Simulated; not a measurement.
## Simulated STM of Pd(211)

Aim: Tersoff-Hamann images and vacuum spectra of Pd(211).

Main program and level: unnamed code; plane-wave DFT, LDA, built-in PAW, in the first sound run; inputs show where later runs differ.

Report form: the programs' logs are mostly left out.

### Step 1. The starting structure

The cell holds 12 atoms: 12 Pd. Cell: a = 2.751 Å, b = 6.738 Å, c = 25.734 Å, α = 90.0°, β = 90.0°, γ = 90.0°. Vacuum lies along c.

### Step 2. Relaxation

The structure is relaxed first, because levels and dipoles at a surface follow the positions of the outer atoms.

File input.yaml:

```yaml
crystal:
  lattice:
    - [2.75064538, 0.0, 0.0]
    - [0.0, 6.73767764, 0.0]
    - [0.0, 0.0, 25.7344721745]
  atoms:
    - { symbol: Pd, position: [0.5, 0.0, 0.3302962634] }
    - { symbol: Pd, position: [0.0, 0.66666667, 0.3611514882] }
    - { symbol: Pd, position: [0.5, 0.33333333, 0.3920067131] }
    - { symbol: Pd, position: [0.0, 0.0, 0.4228619379] }
    - { symbol: Pd, position: [0.5, 0.66666667, 0.4537171627] }
    - { symbol: Pd, position: [0.0, 0.33333333, 0.4845723876] }
    - { symbol: Pd, position: [0.5, 0.0, 0.5154276124] }
    - { symbol: Pd, position: [0.0, 0.66666667, 0.5462828373] }
    - { symbol: Pd, position: [0.5, 0.33333333, 0.5771380621] }
    - { symbol: Pd, position: [0.0, 0.0, 0.6079932869] }
    - { symbol: Pd, position: [0.5, 0.66666667, 0.6388485118] }
    - { symbol: Pd, position: [0.0, 0.33333333, 0.6697037366] }
kpoints:
  mp_grid: { grid: [10, 4, 1] }
hamiltonian:
  xc: lda
scf:
  occupations: { method: fermi_dirac, width: 0.1 }
  convergence: { dr2_threshold: 1.0e-08 }
efield:
  axis: 3
  dipole_correction: true
  ramp_position: 0.97
  ramp_width: 0.06
relax:
  f_tol: 0.015
  max_steps: 90
  constraints: [{ sites: [0, 1, 2, 3] }]
output:
  write_potential: true
  write_density: true
  volumetric_format: npy
```

Command:

```console
> dft run input.yaml --threads 4 --pin off --max-ram 6144MiB --backend cpu --events-out ev --progress --plain --runs-dir out
```

Wall time 1.8 min (4 threads of Intel Xeon Platinum 8488C (Sapphire Rapids), shared host); peak memory 1.8 GiB.

The steps of the relaxation:

```
step  energy less that of the first step (eV)  largest force component (eV/Å)
   1                                   0.0000                          0.9389
   2                                  -0.1376                          0.3958
   3                                  -0.1847                          0.0523
   4                                  -0.1871                          0.0711
   5                                  -0.1896                          0.0051
```

Forces are held to the 2 operations that the run works with; a distortion that breaks them can't arise in this run.

The atoms that moved most (Å):

```
atom     dx     dy      dz  length
Pd12  0.000  0.221  -0.337   0.403
Pd11  0.000  0.166  -0.203   0.262
 Pd9  0.000  0.072  -0.189   0.202
 Pd8  0.000  0.080  -0.125   0.148
Pd10  0.000  0.121  -0.056   0.133
 Pd6  0.000  0.021  -0.073   0.076
 Pd7  0.000  0.040  -0.063   0.074
 Pd5  0.000  0.005  -0.052   0.052
```

Numbers from this step:

| Quantity | Value |
| --- | --- |
| energy at zero smearing | -82129.9181 eV |
| work function, upper face | 5.380 eV |
| work function, lower face | 5.316 eV |
| dipole along the normal | -0.006591 e·Å |
| step between the vacuum levels | 0.06435 eV |

The relaxation took 5 steps and lowered the energy by 0.19 eV; the largest force on the free atoms ends at 0.0051 eV/Å.

The work function of the upper face is 5.38 eV.

### Step 3. Band densities for the images

This step: plane-wave DFT, LDA, built-in PAW; Tersoff-Hamann images.

In the Tersoff-Hamann model the current follows the density of the states between the Fermi level and the bias, at the tip's place. That density is a faint tail, so the mesh is dense, empty bands are added and converged tightly, and narrow windows give the spectrum.

File input.yaml:

```yaml
crystal:
  lattice:
    - [2.75064538, 0.0, 0.0]
    - [0.0, 6.73767764, 0.0]
    - [0.0, 0.0, 25.7344721745]
  atoms:
    - { symbol: Pd, position: [0.5, 0.0, 0.3302962634] }
    - { symbol: Pd, position: [0.0, 0.66666667, 0.3611514882] }
    - { symbol: Pd, position: [0.5, 0.33333333, 0.3920067131] }
    - { symbol: Pd, position: [0.0, 0.0, 0.4228619379] }
    - { symbol: Pd, position: [0.5, 0.6674275659, 0.4517035162] }
    - { symbol: Pd, position: [0.0, 0.3363960262, 0.4817270709] }
    - { symbol: Pd, position: [0.5, 0.00588431, 0.5129924274] }
    - { symbol: Pd, position: [0.0, 0.678476893, 0.5414244023] }
    - { symbol: Pd, position: [0.5, 0.3440879599, 0.5698117118] }
    - { symbol: Pd, position: [0.0, 0.017961474, 0.6058050195] }
    - { symbol: Pd, position: [0.5, 0.6912378722, 0.6309589195] }
    - { symbol: Pd, position: [0.0, 0.3662075118, 0.6566069646] }
kpoints:
  mp_grid: { grid: [22, 10, 1] }
hamiltonian:
  xc: lda
scf:
  occupations: { method: fermi_dirac, width: 0.05 }
  convergence: { dr2_threshold: 1.0e-09 }
  n_extra_bands: 25
efield:
  axis: 3
  dipole_correction: true
  ramp_position: 0.97
  ramp_width: 0.06
output:
  band_densities:
    - { e_range: [-0.3, 0] }
    - { e_range: [-1.0, 0] }
    - { e_range: [-2.0, 0] }
    - { e_range: [0, 0.3] }
    - { e_range: [0, 1.0] }
    - { e_range: [0, 2.0] }
    - { e_range: [-2.0, -1.8] }
    - { e_range: [-1.8, -1.6] }
    - { e_range: [-1.6, -1.4] }
    - { e_range: [-1.4, -1.2] }
    - { e_range: [-1.2, -1.0] }
    - { e_range: [-1.0, -0.8] }
    - { e_range: [-0.8, -0.6] }
    - { e_range: [-0.6, -0.4] }
    - { e_range: [-0.4, -0.2] }
    - { e_range: [-0.2, 0.0] }
    - { e_range: [0.0, 0.2] }
    - { e_range: [0.2, 0.4] }
    - { e_range: [0.4, 0.6] }
    - { e_range: [0.6, 0.8] }
    - { e_range: [0.8, 1.0] }
    - { e_range: [1.0, 1.2] }
    - { e_range: [1.2, 1.4] }
    - { e_range: [1.4, 1.6] }
    - { e_range: [1.6, 1.8] }
    - { e_range: [1.8, 2.0] }
  band_residual_tolerance: 0.0001
  dos: { projected: true, e_range: [-5, 4] }
  write_potential: true
  write_density: true
  volumetric_format: npy
```

Wall time 2.8 min (4 threads); peak memory 4.7 GiB; 11 min of CPU time.

This step gave:

* energy at zero smearing: -82129.8487 eV
* work function, upper face: 5.397 eV
* work function, lower face: 5.333 eV
* dipole along the normal: -0.006537 e·Å
* decay constant at -0.3 V: 1.283 Å⁻¹
* decay constant at -1 V: 1.331 Å⁻¹
* decay constant at -2 V: 1.355 Å⁻¹
* decay constant at +0.3 V: 1.239 Å⁻¹
* decay constant at +1 V: 1.179 Å⁻¹
* decay constant at +2 V: 1.093 Å⁻¹
* step between the vacuum levels: 0.06383 eV

Tip height over the top atom over a1 and a2. Constant current at the density 1.449e-03 e/Å^3, sample bias +2 V.

Ten even steps from '_' (1.84 Å) to '@' (2.84 Å):
```
________________________________________
________________________________________
________________..........______________
........................................
::::::::::::::::::::::::::::::::::::::::
----------------------------------------
========================================
++++++++++++++++++++++++++++++++++++++++
****************************************
########################################
%%%%%%%%%%%%%%%%%%%%%%%%%%%%%%%%%%%%%%%%
@@@@@@@@@@%%%%%%%%%%%%%%%%%%%%%%@@@@@@@@
@@@@@@@@@@@@@@@@@@@@@@@@@@@@@@@@@@@@@@@@
@@@@@@@@@@@@@@@@@@@@@@@@@@@@@@@@@@@@@@@@
@@@@@@@@@@@@@@@@@@@@@@@@@@@@@@@@@@@@@@@@
@@@@@@@@@@@@@@@@@@@@@@@@@@@@@@@@@@@@@@@@
@@@@@@@@@@@@@@%%%%%%%%%%%%%%@@@@@@@@@@@@
%%%%%%%%%%%%%%%%%%%%%%%%%%%%%%%%%%%%%%%%
########################################
************++++++++++++++++++**********
========================================
--------::::::::::::::::::::::::::------
........................................
________________________________________
```
Columns: a1 from 0 to 0.95; rows upwards: a2 from 0 to 0.958.

Tip height over the top atom over a1 and a2. Constant current at the density 5.448e-04 e/Å^3, sample bias -1 V.

Values in Å, 12 rows by 16 columns, each cell a mean:
```
1.77 1.77 1.77 1.78 1.78 1.79 1.79 1.80 1.80 1.80 1.79 1.79 1.78 1.78 1.77 1.77
1.88 1.89 1.90 1.92 1.95 1.97 1.98 1.99 1.99 1.99 1.98 1.96 1.94 1.92 1.90 1.89
2.07 2.07 2.08 2.10 2.13 2.14 2.16 2.17 2.17 2.16 2.16 2.14 2.12 2.10 2.08 2.07
2.24 2.24 2.25 2.26 2.27 2.28 2.28 2.29 2.29 2.29 2.28 2.28 2.26 2.26 2.25 2.24
2.45 2.45 2.45 2.44 2.43 2.43 2.42 2.42 2.42 2.42 2.42 2.43 2.43 2.44 2.45 2.45
2.66 2.66 2.65 2.64 2.62 2.61 2.59 2.59 2.58 2.59 2.60 2.61 2.63 2.64 2.65 2.66
2.80 2.80 2.79 2.78 2.76 2.74 2.73 2.72 2.71 2.72 2.73 2.74 2.76 2.78 2.79 2.80
2.84 2.84 2.83 2.82 2.80 2.78 2.77 2.76 2.75 2.76 2.77 2.79 2.80 2.82 2.83 2.84
2.78 2.78 2.77 2.75 2.73 2.72 2.70 2.69 2.69 2.69 2.70 2.72 2.74 2.76 2.77 2.78
2.60 2.60 2.59 2.57 2.55 2.53 2.51 2.50 2.50 2.50 2.52 2.53 2.56 2.57 2.59 2.60
2.29 2.29 2.28 2.26 2.24 2.21 2.20 2.18 2.18 2.18 2.20 2.22 2.25 2.26 2.28 2.29
1.93 1.92 1.91 1.90 1.88 1.86 1.85 1.84 1.83 1.84 1.85 1.87 1.89 1.90 1.92 1.93
```
Columns: a1 from 0 to 0.95; rows upwards: a2 from 0 to 0.958.

Tip height over the top atom over a1 and a2. Constant current at the density 7.867e-04 e/Å^3, sample bias -2 V.

Values in Å, 12 rows by 16 columns, each cell a mean:
```
1.91 1.91 1.91 1.91 1.91 1.91 1.91 1.91 1.91 1.91 1.91 1.91 1.91 1.91 1.91 1.91
1.99 1.99 2.00 2.01 2.02 2.03 2.04 2.04 2.05 2.04 2.04 2.03 2.02 2.01 2.00 1.99
2.13 2.14 2.14 2.15 2.17 2.18 2.19 2.19 2.19 2.19 2.18 2.18 2.16 2.15 2.14 2.14
2.29 2.29 2.29 2.30 2.30 2.31 2.31 2.32 2.32 2.32 2.31 2.31 2.30 2.30 2.29 2.29
2.47 2.47 2.47 2.47 2.46 2.45 2.45 2.45 2.45 2.45 2.45 2.46 2.46 2.47 2.47 2.47
2.66 2.65 2.65 2.64 2.63 2.61 2.60 2.60 2.60 2.60 2.61 2.62 2.63 2.64 2.65 2.65
2.78 2.77 2.77 2.76 2.74 2.73 2.72 2.71 2.71 2.71 2.72 2.73 2.75 2.76 2.77 2.78
2.81 2.81 2.80 2.79 2.78 2.76 2.75 2.74 2.74 2.74 2.75 2.77 2.78 2.79 2.80 2.81
2.75 2.75 2.74 2.73 2.71 2.70 2.69 2.68 2.67 2.68 2.69 2.70 2.72 2.73 2.74 2.75
2.58 2.58 2.57 2.56 2.54 2.52 2.51 2.50 2.50 2.50 2.51 2.53 2.55 2.56 2.57 2.58
2.31 2.30 2.29 2.28 2.26 2.24 2.23 2.22 2.22 2.22 2.23 2.25 2.27 2.28 2.30 2.30
2.02 2.01 2.01 2.00 1.98 1.97 1.96 1.95 1.95 1.95 1.96 1.97 1.99 2.00 2.01 2.01
```
Columns: a1 from 0 to 0.95; rows upwards: a2 from 0 to 0.958.

Tip height over the top atom over a1 and a2. Constant current at the density 1.357e-05 e/Å^3, sample bias -2 V.

Values in Å, 12 rows by 16 columns, each cell a mean:
```
3.60 3.60 3.60 3.60 3.60 3.60 3.60 3.60 3.60 3.60 3.60 3.60 3.60 3.60 3.60 3.60
3.62 3.62 3.62 3.62 3.63 3.63 3.63 3.63 3.63 3.63 3.63 3.63 3.63 3.62 3.62 3.62
3.73 3.73 3.73 3.74 3.74 3.74 3.74 3.74 3.74 3.74 3.74 3.74 3.74 3.74 3.73 3.73
3.88 3.88 3.88 3.88 3.87 3.87 3.87 3.87 3.87 3.87 3.87 3.87 3.88 3.88 3.88 3.88
4.02 4.02 4.02 4.01 4.01 4.01 4.01 4.01 4.01 4.01 4.01 4.01 4.01 4.02 4.02 4.02
4.13 4.13 4.13 4.13 4.13 4.12 4.12 4.12 4.12 4.12 4.12 4.12 4.13 4.13 4.13 4.13
4.20 4.20 4.20 4.20 4.20 4.19 4.19 4.19 4.19 4.19 4.19 4.19 4.20 4.20 4.20 4.20
4.22 4.22 4.22 4.21 4.21 4.21 4.21 4.20 4.20 4.20 4.21 4.21 4.21 4.21 4.22 4.22
4.17 4.17 4.17 4.17 4.16 4.16 4.16 4.16 4.16 4.16 4.16 4.16 4.17 4.17 4.17 4.17
4.06 4.06 4.06 4.06 4.06 4.05 4.05 4.05 4.05 4.05 4.05 4.05 4.06 4.06 4.06 4.06
3.90 3.90 3.90 3.89 3.89 3.89 3.88 3.88 3.88 3.88 3.88 3.89 3.89 3.89 3.90 3.90
3.71 3.71 3.71 3.71 3.71 3.70 3.70 3.70 3.70 3.70 3.70 3.70 3.71 3.71 3.71 3.71
```
Columns: a1 from 0 to 0.95; rows upwards: a2 from 0 to 0.958.

Density over a1 and a2. Constant height 4 Å over the top atom, sample bias -2 V.

Ten even steps from '0' (0.49 × 1e-5 e/Å³) to '9' (2.56 × 1e-5 e/Å³):
```
00000000000000000000
00000000000000000000
00000000000000000000
00000000000000000000
00000000000000000000
11111111111111111111
11111111111111111111
22222222222222222222
33333333333333333333
55555554444444555555
66666666666666666666
77777777777777777777
88888888888888888888
99999999999999999999
99999999999999999999
99999999999999999999
88888888888888888888
77777777777777777777
66666655555555566666
44444444444444444444
33333333333333333333
22222211111111122222
11111111111111111111
00000000000000000000
```
Columns: a1 from 0 to 0.95; rows upwards: a2 from 0 to 0.958.

The local density of states 4 A over the top atom by energy, zero at the Fermi level; values in e/(Å³ eV):

```
energy (eV)  mean over the cell  over Pd (atom 12)
      -1.90              2.0e-6             3.6e-6
      -1.70              2.5e-6             3.1e-6
      -1.50              3.4e-6             5.2e-6
      -1.30              3.7e-6             6.0e-6
      -1.10              5.0e-6             8.5e-6
      -0.90              8.2e-6             1.5e-5
      -0.70              1.4e-5             2.7e-5
      -0.50              9.5e-6             1.8e-5
      -0.30              6.6e-6             1.3e-5
      -0.10              1.3e-5             2.6e-5
       0.10              1.3e-5             2.4e-5
       0.30              1.9e-5             3.2e-5
       0.50              1.4e-5             2.4e-5
       0.70              2.4e-5             3.9e-5
       0.90              1.5e-5             2.4e-5
       1.10              3.2e-5             5.2e-5
       1.30              1.4e-5             2.2e-5
       1.50              3.8e-5             6.3e-5
       1.70              3.1e-5             5.3e-5
       1.90              9.1e-5             1.5e-4
```

States from 0 to 2 eV. The planar mean of the window's density by height over the top atom:

```
height over the top atom (Å)  planar mean of the window's density (e/Å³)
                        1.50                                     0.00954
                        1.75                                     0.00621
                        2.00                                     0.00390
                        2.25                                     0.00240
                        2.50                                     0.00145
                        2.75                                      8.6e-4
                        3.00                                      5.1e-4
                        3.25                                      3.0e-4
                        3.50                                      1.7e-4
                        3.75                                      1.0e-4
                        4.00                                      5.8e-5
                        4.25                                      3.4e-5
                        4.50                                      1.9e-5
                        4.75                                      1.1e-5
                        5.00                                      6.5e-6
                        5.25                                      3.7e-6
                        5.50                                      2.2e-6
                        5.75                                      1.3e-6
                        6.00                                      7.3e-7
                        6.25                                      4.3e-7
                        6.50                                      2.5e-7
                        6.75                                      1.5e-7
                        7.00                                      8.6e-8
```

Projected DOS per atom over height of the atomic layer and energy from the Fermi level. Layers: Pd Pd Pd Pd Pd Pd Pd Pd Pd Pd Pd Pd from below.

Values in states/eV, 22 rows by 12 columns, each cell a mean:
```
0.01 0.02 0.02 0.02 0.02 0.02 0.02 0.02 0.02 0.02 0.02 0.01
0.02 0.02 0.02 0.02 0.02 0.02 0.02 0.02 0.02 0.02 0.02 0.02
0.02 0.02 0.02 0.03 0.03 0.02 0.02 0.03 0.03 0.02 0.02 0.02
0.03 0.03 0.03 0.03 0.03 0.03 0.03 0.03 0.03 0.03 0.03 0.02
0.03 0.04 0.04 0.04 0.04 0.04 0.04 0.04 0.04 0.04 0.04 0.03
0.04 0.05 0.04 0.05 0.04 0.05 0.05 0.04 0.04 0.05 0.05 0.04
0.05 0.06 0.06 0.06 0.06 0.06 0.06 0.06 0.05 0.06 0.06 0.05
0.07 0.08 0.07 0.07 0.07 0.07 0.07 0.07 0.07 0.07 0.08 0.07
0.13 0.14 0.13 0.13 0.12 0.12 0.12 0.13 0.14 0.15 0.16 0.15
1.64 1.67 1.72 1.75 1.82 1.80 1.79 1.77 1.76 1.59 1.62 1.65
2.48 2.47 1.91 2.22 2.07 1.93 2.10 2.14 1.93 1.93 2.27 2.01
3.23 2.53 1.97 1.63 1.46 1.37 1.47 1.50 1.65 2.09 2.35 2.81
2.65 2.00 1.80 1.42 1.45 1.57 1.59 1.52 1.47 1.79 2.02 2.40
2.97 1.90 1.93 1.55 1.60 1.53 1.52 1.62 1.50 2.05 1.78 2.47
2.54 2.05 1.98 1.51 1.51 1.32 1.28 1.49 1.52 2.03 1.95 2.24
2.30 2.49 2.21 1.73 1.57 1.65 1.85 1.50 1.47 2.23 2.38 2.45
1.89 2.21 2.54 2.07 2.33 2.42 2.48 2.09 1.69 2.37 1.73 1.70
1.44 1.66 1.54 1.53 1.73 1.63 1.74 1.87 1.51 1.71 1.74 1.65
1.22 1.61 1.57 1.71 1.34 1.57 1.48 1.53 1.65 1.50 1.75 1.62
0.85 1.36 1.64 2.00 1.49 1.28 1.27 1.45 1.77 1.43 1.39 1.16
0.48 1.16 1.58 2.12 2.07 1.48 1.67 1.68 2.10 1.50 1.53 0.96
0.25 0.62 1.06 1.89 2.27 2.53 2.29 2.38 2.38 1.18 1.03 0.61
```
Columns: height of the atomic layer (Å) from 8.5 to 16.9 (not evenly spaced); rows upwards: energy from the Fermi level (eV) from -4.97 to 3.92.

Band density in the cb plane at fractional x = 0.000, with atoms of Pd within 0.2 Å of it.

Ten steps, logarithmic in the rise over the least value, from '0' (0.00 Å⁻³) to '9' (0.55 Å⁻³), each cell a mean:
```
00001111101479985200110036897521000000000000
00000110000257864100000024665310000000000000
00000001222124431000123322232100000000000000
00000012566411110001357642101011000000000000
00000124798741011002589974101111100000000000
00000136899851011103699985101111100000000000
00000136899741011102589874101111100000000000
00000134678530000001367642000011110000000000
00000012344310001222123310001244321000000000
00000001111100013566410000003577642100000000
00000000011110135899630000015888853100000000
00000000011111147999730011016898853100000000
00000000001110137998630011014787642100000000
00000000000000025786410000111355321000000000
00000000000012322343100012332122210000000000
00000111100135653111000024676321100000000000
00001111100368985200100036898531000000000000
00001111101479996201110037898631000000000000
```
Columns run along c (16.0 Å, from fractional 0.23 to 0.85 of the cell), rows up along b (6.7 Å). Atoms in or near the plane, at fractional coordinates: Pd at (0.36, 0.67), Pd at (0.42, 0.00), Pd at (0.48, 0.34), Pd at (0.54, 0.68), Pd at (0.61, 0.02), Pd at (0.66, 0.37).

(Part 1 of 2 ends here.)

[Logs are printed without paths, hosts, clocks, repeated set-up lines and the standing remarks that a program may print on its own settings, such as how far it seeks lower states.]

[Hosts, paths, dates, database ids (printed as entryN), source tags and the programs' standing remarks are cut or masked in the printed files.]
